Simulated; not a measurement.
# Interface layers in Zr/WSe2/Zr, part 2 of 3

What does a monolayer at the interface do to tunnelling in Zr/WSe2/Zr? Both electrodes are Zr hcp(0001); the barrier is WSe2 3R layers (two layers in the relaxed core). In the first transport cell, after relaxation, the nearest pair of electrode and barrier is Zr–Se at 2.79 Å, along the normal, at the lower face and Zr–Se at 2.79 Å, along the normal, at the upper one. Added layers are forced onto the same net, whatever their own spacing. All share a net of side 3.3 Å, which strains the lower electrode by +2.2 % and the barrier by +0.0 %, against typed lattice constants near PBE's. The first steps treat the bulk electrodes alone.

PBE+D3(BJ) DFT, plane waves, PAW files (the session's first sound run).

So far, transmission at the Fermi level (a spin, zone mean): step 4 (T(E) of the junction, inserted clean, atomic planes in the barrier 6) 0.00836; step 5 (conductance on a fine mesh, inserted clean, atomic planes in the barrier 6) 0.0109.

## Step 7: Transmission over a wide range of energy, inserted 1 monolayer of Cu at the left face, gap between the electrodes 16.97 Å

This step: PBE DFT, plane waves, PAW files; ballistic transmission by layer matching between semi-infinite leads.

System of this step: Zr/1 monolayer of Cu/WSe2/Zr. The cell holds 29 atoms: 22 Zr, 1 Cu, 4 Se and 2 W. Its edges and angles: a = 3.300 Å, b = 3.300 Å, c = 80.670 Å, α = 90.0°, β = 90.0°, γ = 120.0°. Regions: left electrode, 11 atoms (11 Zr); barrier, 7 atoms (1 Cu, 4 Se and 2 W); right electrode, 11 atoms (11 Zr). Vacuum lies along c.

A wide window again for the changed junction, to set beside the clean one.

The input, input.yaml:

```yaml
crystal:
  lattice:
    - [3.3, 0.0, 0.0]
    - [-1.65, 2.8578838325, 0.0]
    - [0.0, 0.0, 80.6702287919]
  atoms:
    - { symbol: Zr, position: [0.0, 0.0, 0.0867730277] }
    - { symbol: Zr, position: [0.33333333, 0.66666667, 0.1176219144] }
    - { symbol: Zr, position: [0.0, 0.0, 0.148470801] }
    - { symbol: Zr, position: [0.33333333, 0.66666667, 0.1793196877] }
    - { symbol: Zr, position: [0.0, 0.0, 0.2101685744] }
    - { symbol: Zr, position: [0.33333333, 0.66666667, 0.241017461] }
    - { symbol: Zr, position: [0.0, 0.0, 0.2718663477] }
    - { symbol: Zr, position: [0.33333333, 0.66666667, 0.3027152343] }
[... 17 atom lines left out ...]
    - { symbol: Zr, position: [0.33333333, 0.66666667, 0.8206803123] }
    - { symbol: Zr, position: [0.0, 0.0, 0.851529199] }
    - { symbol: Zr, position: [0.33333333, 0.66666667, 0.8823780856] }
    - { symbol: Zr, position: [0.0, 0.0, 0.9132269723] }
kpoints:
  mp_grid: { grid: [12, 12, 1] }
scf:
  occupations: { method: fermi_dirac, width: 0.1 }
  max_iter: 150
hamiltonian:
  xc: pbe
output:
  transmission:
    kmesh: [12, 12]
    e_range: [-2.5, 2.5]
    de: 0.1
    leads: [[4, 6], [23, 25]]
  dos: { projected: true, e_range: [-6, 5], de: 0.05 }
  write_potential: true
  write_density: true
  volumetric_format: npy
  elf: true
```

Started as:

```console
$ dft run input.yaml --threads 4 --pin off --max-ram 12288MiB --backend cpu --events-out ev --progress --plain --runs-dir out
```

Wall time 5.3 min (4 threads of Arm Neoverse V2, shared host); peak memory 5.6 GiB; 21 min of CPU time.

Numbers from this step:

* free energy: -141315.7691 eV
* Fermi energy: 11.32 eV
* transmission at the Fermi level (a spin, zone mean): 0.001184
* channels of the lower lead: 0.6944
* channels of the upper lead: 0.6944
* potential step in the lower lead: 26.4 meV
* potential step in the upper lead: 26.2 meV

One spin. Table of transmission, zone mean by energy, zero at the Fermi level:

```tsv
energy (eV)	transmission, zone mean
-2.50	0.0828
-2.30	0.0489
-2.20	0.0655
-2.00	0.00415
-1.80	0.0160
-1.60	0.00169
-1.50	5.7e-4
-1.30	5.8e-4
-1.10	3.8e-4
-0.90	0.00137
-0.80	0.00276
-0.60	0.00300
-0.40	0.00160
-0.30	9.4e-5
-0.10	4.8e-4
0.00	0.00118
0.10	0.00198
0.30	0.0927
0.40	0.103
0.50	0.121
0.60	0.113
0.80	0.0903
0.90	0.111
1.10	0.0625
1.20	0.145
1.30	0.136
1.50	0.118
1.60	0.0948
1.80	0.0721
2.00	0.0477
2.20	0.169
2.30	0.102
2.40	0.150
2.50	0.0884
```

One spin. Open channels, zone mean against energy, zero at the Fermi level:

```tsv
energy (eV)	lower lead	upper lead
-2.50	1	1
-2.40	0.917	0.917
-2.20	0.625	0.625
-2.10	1.06	1.06
-2.00	0.660	0.660
-1.80	0.660	0.660
-1.70	0.785	0.785
-1.60	0.701	0.701
-1.40	0.910	0.910
-1.30	0.910	0.910
-1.10	1.19	1.19
-1.00	1.35	1.35
-0.90	1.60	1.60
-0.70	1.69	1.69
-0.60	1.65	1.65
-0.50	1.27	1.27
-0.30	0.167	0.167
-0.20	0.375	0.375
-0.10	0.542	0.542
0.00	0.694	0.694
0.10	0.861	0.861
0.20	0.986	0.986
0.30	1.10	1.10
0.50	1.19	1.19
0.60	1.40	1.40
0.70	1.40	1.40
0.90	1.67	1.67
1.00	1.30	1.30
1.10	1.32	1.32
1.30	1.40	1.40
1.40	1.69	1.69
1.60	1.17	1.17
1.70	1.04	1.04
1.80	1.20	1.20
2.00	1.10	1.10
2.10	1.09	1.09
2.20	1.01	1.01
2.40	1.17	1.17
2.50	1.09	1.09
```

Transmission over k1 and k2. At 0.0000 eV from the Fermi level.

Ten even steps from '_' (0.00 × 1e-3) to '@' (9.70 × 1e-3):
```
__________________@@@@__
__________________@@##@@
..________________..@@@@
________..--..__________
________--____--________
________..______..______
__________--____--______
____________..--..______
..@@@@..________________
__@@##@@________________
____@@@@________________
______..__________..____
```
Columns: k1 (b1) from -0.5 to 0.417; rows upwards: k2 (b2) from -0.5 to 0.417.

Open channels of the lower lead over k1 and k2. At 0.0000 eV from the Fermi level.

Ten even steps from '0' (0.00) to '9' (2.00):
```
000000009999
900000009999
900000000999
900055500099
000059950000
000059095000
000005995000
999000555000
999900000000
999990000000
099990000000
009990009990
```
Columns: k1 (b1) from -0.5 to 0.417; rows upwards: k2 (b2) from -0.5 to 0.417.

Projected DOS an atom over height of the atomic layer and energy from the Fermi level. Layers: Zr Zr Zr Zr Zr Zr Zr Zr Zr Zr Zr Cu Se W Se Se W Se Zr Zr Zr Zr Zr Zr Zr Zr Zr Zr Zr; projections on atoms miss part of the total, and the computed bands can run out at the top of the range; a column is the mean of 2 neighbouring layers, the last of those left over.

Ten even steps from '0' (0.00 states/eV) to '9' (5.10 states/eV), each cell a mean:
```
333332100333334
322221000222224
211110000211114
211221000222112
333331000333333
322221000222223
212221000111111
111211001122211
222221112322232
222223111222222
121129110111121
121119112111210
000006111000000
000003111000000
000000111000000
000000111000000
000000121000000
000000111000000
000000010000000
000000000000000
000000012000000
000000211000000
```
Columns: height of the atomic layer (Å) from 8.24 to 73.7 (not evenly spaced); rows upwards: energy from the Fermi level (eV) from -6 to 0.6.

Valence density in the ca plane at fractional y = 1.000, with atoms of Zr and W and Se within 0.2 Å of it. It is the smooth field of the valence electrons, not physical close to the nuclei.

Ten steps, logarithmic in the rise over the least value, from '0' (0 e/Å³) to '9' (36 e/Å³), each cell a mean:
```
54210000001355541000000000013555410000001368
43100000000134421000000000112444211000000234
21000011000012110000000001111122111110000011
00000111100000000011000011111111111110000000
00000122100000000011100011111101111110000000
10000111100011100010000011111111111110000011
32100000000123320000000001111233211100000123
54210000001245531000000000013555311000001257
55310000001355542000000000014555420000001379
```
Columns run along c (16.0 Å, from fractional 0.34 to 0.53 of the cell), rows up along a (3.3 Å). Atoms in or near the plane, at fractional coordinates: Zr at (0.39, 0.00), W at (0.47, 0.00), Se at (0.53, 0.00).

Electrostatic potential energy in the ca plane at fractional y = 1.000, with atoms of Zr and W and Se within 0.2 Å of it. With pseudopotentials it is smooth inside the atoms' cores, unlike the true potential.

Values in eV, 5 rows by 16 columns, each cell a mean:
```
 12  14   3  -4   3   8  -5  -2   0 -44  -9  12  12  -1 -44  -5
  7  13  12   4   5   4   5   9  10   0   8   7   6   9   0   9
  2  12  14  12   3  -1  11  13  13  10  12   3   1  12  10  12
  9  13   9  -2   6   6  -1   5   8 -11   5   9   8   7 -11   6
 12  14   1   0   2   7  -3  -3  -2 -51 -14  13  13  -4 -52 -10
```
Columns run along c (16.0 Å, from fractional 0.49 to 0.69 of the cell; values clipped at the 3rd and 97th percentile), rows up along a (3.3 Å). Atoms in or near the plane, at fractional coordinates: Se at (0.53, 0.00), Se at (0.57, 0.00), Zr at (0.61, 0.00), Zr at (0.67, 0.00).

ELF in the ca plane at fractional y = 1.000, with atoms of Zr and W and Se within 0.2 Å of it. It is the smooth field of the valence electrons, not physical close to the nuclei.

Ten even steps from '0' (0.03) to '9' (0.79), each cell a mean:
```
76349769625777862696794122100001225846732210
34326997324333442379962222110124543687435531
12322342122112122124322322111367874233367775
21343222432233213432224321112588886333578898
31354323541244214542234311112689886434578998
21332222232122123222223321112478875322478887
23313775223222232257741222111246653455346653
65338999525555662599983122100012334778623310
87359428735889972782494122100001226714832100
```
Columns run along c (16.0 Å, from fractional 0.31 to 0.51 of the cell), rows up along a (3.3 Å). Atoms in or near the plane, at fractional coordinates: Zr at (0.33, 0.00), Zr at (0.39, 0.00), W at (0.47, 0.00).

At the Fermi level the transmission is 0.0012, as a zone mean for one spin on this coarse mesh. In the worse lead the potential repeats within 26 meV, which the program flags as too much for a lead, so G carries that doubt.

## Step 8: Conductance on a fine mesh, inserted 1 monolayer of Cu at the left face, gap between the electrodes 16.97 Å

The conductance of the changed junction, on the mesh and energies of the first conductance run.

input.yaml, as its differences from that of step 7:

```diff
@@ -44,10 +44,5 @@
   transmission:
-    kmesh: [12, 12]
-    e_range: [-2.5, 2.5]
-    de: 0.1
+    kmesh: [30, 30]
+    e_range: [-0.26, 0.27]
+    de: 0.0375
     leads: [[4, 6], [23, 25]]
-  dos: { projected: true, e_range: [-6, 5], de: 0.05 }
-  write_potential: true
-  write_density: true
-  volumetric_format: npy
-  elf: true
```

It took 7.4 min on 4 threads; peak memory 4.7 GiB; 27 min of CPU time.

This step gave:

| Property | Result |
| --- | --- |
| transmission at the Fermi level (a spin, zone mean) | 0.001492 |
| channels of the lower lead | 0.6044 |
| channels of the upper lead | 0.6044 |
| ballistic conductance of the lower lead | 5.21e14 S/m² |
| ballistic conductance of the upper lead | 5.21e14 S/m² |

One spin. The transmission, zone mean by energy, zero at the Fermi level:

```tsv
energy (eV)	transmission, zone mean
-0.260	3.2e-4
-0.223	3.9e-4
-0.185	5.8e-4
-0.147	6.4e-4
-0.110	6.7e-4
-0.072	8.9e-4
-0.035	0.00159
0.003	0.00149
0.040	0.00161
0.077	0.00204
0.115	0.00451
0.152	0.0181
0.190	0.0463
0.228	0.0608
0.265	0.0640
```

One spin. Open channels, zone mean, lower lead = upper lead against energy, zero at the Fermi level:

```tsv
energy (eV)	open channels, zone mean, lower lead = upper lead
-0.260	0.28
-0.223	0.327
-0.185	0.413
-0.147	0.467
-0.110	0.493
-0.072	0.607
-0.035	0.6
0.003	0.604
0.040	0.678
0.077	0.731
0.115	0.804
0.152	0.844
0.190	1.06
0.228	1.12
0.265	1.12
```

Transmission over k1 and k2. At 0.0025 eV from the Fermi level; zeros and values more than six decades under the largest are shown at that floor.

log10 of the mean of each cell; the least values stand at a floor. Values, 12 rows by 16 columns:
```
-7.1 -7.1 -7.1 -4.6 -3.9 -4.5 -7.1 -7.1 -7.1 -7.1 -3.6 -2.6 -1.9 -1.9 -3.2 -4.3
-4.2 -7.1 -7.1 -7.1 -7.1 -7.1 -7.1 -7.1 -7.1 -7.1 -3.6 -2.7 -2.1 -2.0 -2.5 -2.6
-3.3 -4.9 -7.1 -7.1 -7.1 -7.1 -7.1 -7.1 -7.1 -7.1 -7.1 -3.1 -1.8 -1.8 -1.7 -1.9
-3.5 -4.9 -7.1 -7.1 -7.1 -3.2 -2.7 -2.7 -3.5 -7.1 -7.1 -4.7 -3.4 -2.7 -3.0 -2.6
-7.1 -7.1 -7.1 -7.1 -4.7 -2.6 -3.5 -4.0 -2.9 -2.9 -3.9 -7.1 -7.1 -7.1 -7.1 -7.1
-7.1 -7.1 -7.1 -7.1 -5.6 -2.7 -3.7 -6.9 -5.9 -3.4 -2.8 -3.9 -7.1 -7.1 -7.1 -7.1
-7.1 -7.1 -7.1 -7.1 -7.1 -3.6 -2.7 -3.3 -5.2 -5.1 -2.8 -3.0 -7.1 -7.1 -7.1 -7.1
-3.6 -3.6 -3.5 -4.6 -7.1 -7.1 -4.1 -2.8 -2.8 -2.8 -2.6 -3.1 -7.1 -7.1 -7.1 -7.1
-2.6 -2.2 -2.5 -2.3 -3.2 -4.8 -7.1 -7.1 -7.1 -4.4 -4.6 -7.1 -7.1 -7.1 -7.1 -3.8
-2.7 -1.6 -2.0 -1.6 -2.1 -3.3 -7.1 -7.1 -7.1 -7.1 -7.1 -7.1 -7.1 -7.1 -7.1 -4.6
-3.7 -3.2 -2.6 -1.6 -2.4 -3.1 -7.1 -7.1 -7.1 -7.1 -7.1 -7.1 -7.1 -7.1 -7.1 -7.1
-7.1 -4.3 -2.9 -2.2 -2.3 -3.1 -7.1 -7.1 -7.1 -7.1 -4.4 -3.5 -3.4 -3.9 -7.1 -7.1
```
Columns: k1 (b1) from -0.5 to 0.467; rows upwards: k2 (b2) from -0.5 to 0.467.

The program gives no conductance here: it finds the energies too few or too far apart for a thermal average of this T(E). In the worse lead the potential repeats within 26 meV, which the program flags as too much for a lead, so G carries that doubt.

## Step 9: Relaxing the interfaces, 15 atoms, inserted 1 monolayer of Al at the left face

This step: PBE+D3(BJ) DFT, plane waves, PAW files.

System of this step: Zr/1 monolayer of Al/WSe2/Zr. The cell holds 15 atoms: 8 Zr, 1 Al, 4 Se and 2 W. Cell: a = 3.300 Å, b = 3.300 Å, c = 49.265 Å, α = 90.0°, β = 90.0°, γ = 120.0°. Vacuum lies along c.

The input, input.yaml:

```yaml
crystal:
  lattice:
    - [3.3, 0.0, 0.0]
    - [-1.65, 2.8578838325, 0.0]
    - [0.0, 0.0, 49.2649664748]
  atoms:
    - { symbol: Zr, position: [0.33333333, 0.66666667, 0.1623872007] }
    - { symbol: Zr, position: [0.0, 0.0, 0.2140625598] }
    - { symbol: Zr, position: [0.33333333, 0.66666667, 0.2657379188] }
    - { symbol: Zr, position: [0.0, 0.0, 0.3174132778] }
    - { symbol: Al, position: [0.33333333, 0.66666667, 0.3647137768] }
    - { symbol: Se, position: [0.33333333, 0.66666667, 0.423579137] }
    - { symbol: W, position: [0.0, 0.0, 0.4576804492] }
    - { symbol: Se, position: [0.33333333, 0.66666667, 0.4917817613] }
    - { symbol: Se, position: [0.0, 0.0, 0.5555187376] }
    - { symbol: W, position: [0.66666667, 0.33333333, 0.5896200498] }
    - { symbol: Se, position: [0.0, 0.0, 0.6237213619] }
    - { symbol: Zr, position: [0.0, 0.0, 0.6825867222] }
    - { symbol: Zr, position: [0.33333333, 0.66666667, 0.7342620812] }
    - { symbol: Zr, position: [0.0, 0.0, 0.7859374402] }
    - { symbol: Zr, position: [0.33333333, 0.66666667, 0.8376127993] }
kpoints:
  mp_grid: { grid: [8, 8, 1] }
scf:
  occupations: { method: fermi_dirac, width: 0.1 }
  max_iter: 150
hamiltonian:
  xc: pbe
  dispersion: d3bj
efield:
  axis: 3
  dipole_correction: true
relax:
  f_tol: 0.04
  max_steps: 60
output:
  forces: true
```

It took 98 s on 4 threads; peak memory 1.5 GiB; 6.4 min of CPU time.

The steps of the relaxation:

```tsv
step	energy less that of the first step (eV)	largest force component (eV/Å)
1	0.0000	0.6356
2	-0.1739	0.4551
3	-0.2625	0.2214
4	-0.2931	0.0394
5	-0.2931	0.0394
6	-0.2997	0.1024
7	-0.3017	0.0676
8	-0.3037	0.0097
9	-0.3037	0.0097
```

The run keeps the 6 symmetry operations that it works with, so distortions that break them were not tested.

The atoms that moved most (Å):

```tsv
atom	dx	dy	dz	length
Zr1	0.000	0.000	0.625	0.625
Zr15	0.000	0.000	-0.521	0.521
Zr3	0.000	0.000	0.461	0.461
Zr2	0.000	0.000	0.453	0.453
Zr4	0.000	0.000	0.404	0.404
Zr13	0.000	0.000	-0.382	0.382
Zr14	0.000	0.000	-0.345	0.345
Zr12	0.000	0.000	-0.275	0.275
```

The largest force component on a free atom ends at 0.0097 eV/Å. At one or more of this run's solves the program warned of density in the dipole ramp over its bound, where dipole, forces and levels can be off.

[end of part 2 of 3]

[Logs are printed without paths, hosts, clocks, repeated set-up lines and the standing remarks that a program may print on its own settings, such as how far it seeks lower states.]

[Hosts, paths, dates, database ids (printed as entryN), source tags and the programs' standing remarks are cut or masked in the printed files.]
